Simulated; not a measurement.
Lattice dynamics of AgI (model cell, started as NiAs type). The structure is hexagonal, space group P6_3/mmc (No. 194). The conventional cell has a = 4.419 Å, b = 4.419 Å, c = 6.411 Å, α = 90.00°, β = 90.00°, γ = 120.00°. Ag has 6 I at 3.01 Å and 2 Ag at 3.21 Å nearest. I has 6 Ag at 3.01 Å nearest. Farther neighbours and most contacts between anions are not listed. The calculation used DFT PBEsol, scalar-relativistic, plane waves, PAW; PAW set soft_1, with cutoff 420 eV, 6×6×4 k-mesh, 3×3×2 q-mesh, fixed occupations, PAW set soft 1 in one of its runs. The space group (within 0.01 Å) is P6_3/mmc. The volume per atom is 27.1 Å³, the gap on the k-mesh is 0.662 eV and the highest optical mode at the zone centre (no LO-TO term) is 110 cm⁻¹. The top of the zone-centre spectrum with the field is 110 cm⁻¹. The lowest optical zone-centre mode is 27.1 cm⁻¹ and the mean high-frequency dielectric constant is 8.46. The mean static dielectric constant is 34.5 and the largest Born charge (third of the trace) is 1.70 e. The lowest mode on the q mesh (acoustic modes at Γ apart) is -31.6 cm⁻¹ and the highest frequency on the path or at a solved wavevector is 115 cm⁻¹. For “imaginary modes on the 3×3×2 q mesh” the answer is yes. It took 2 runs, 15 min in all on 4 threads of Arm Neoverse V2, shared host (the runs of this entry). Modes are clearly imaginary (beyond 10i cm⁻¹) at 1 of the 6 irreducible wavevectors, most at q = (0.333, 0.333, 0) (31.6i cm⁻¹), so this structure is not a minimum of the energy. Without the field, the optical modes at Γ span 27 to 110 cm⁻¹. The structure was built from a prototype and need not be the compound's stable phase. The program's warnings: phonon interpolation lacks quadrupole term and vibrations at or below zero. The program warns that the interpolation holds no quadrupole term, so branches close to Γ can be off in this crystal. Spin-orbit coupling is left out, which can matter for the heavy elements here. The PAW files were made for PBE and serve the other functionals too. The starting cell was built on a prototype and not taken from a measurement, so the phase need not exist. With the field response the log warns that the k mesh is coarse for the force constants too, so the frequencies may not be converged. These are harmonic frequencies at zero temperature: anharmonic shifts, linewidths and thermal expansion are left out.

[Hosts, paths, dates, database ids (printed as entryN), source tags and the programs' standing remarks are cut or masked in the printed files.]
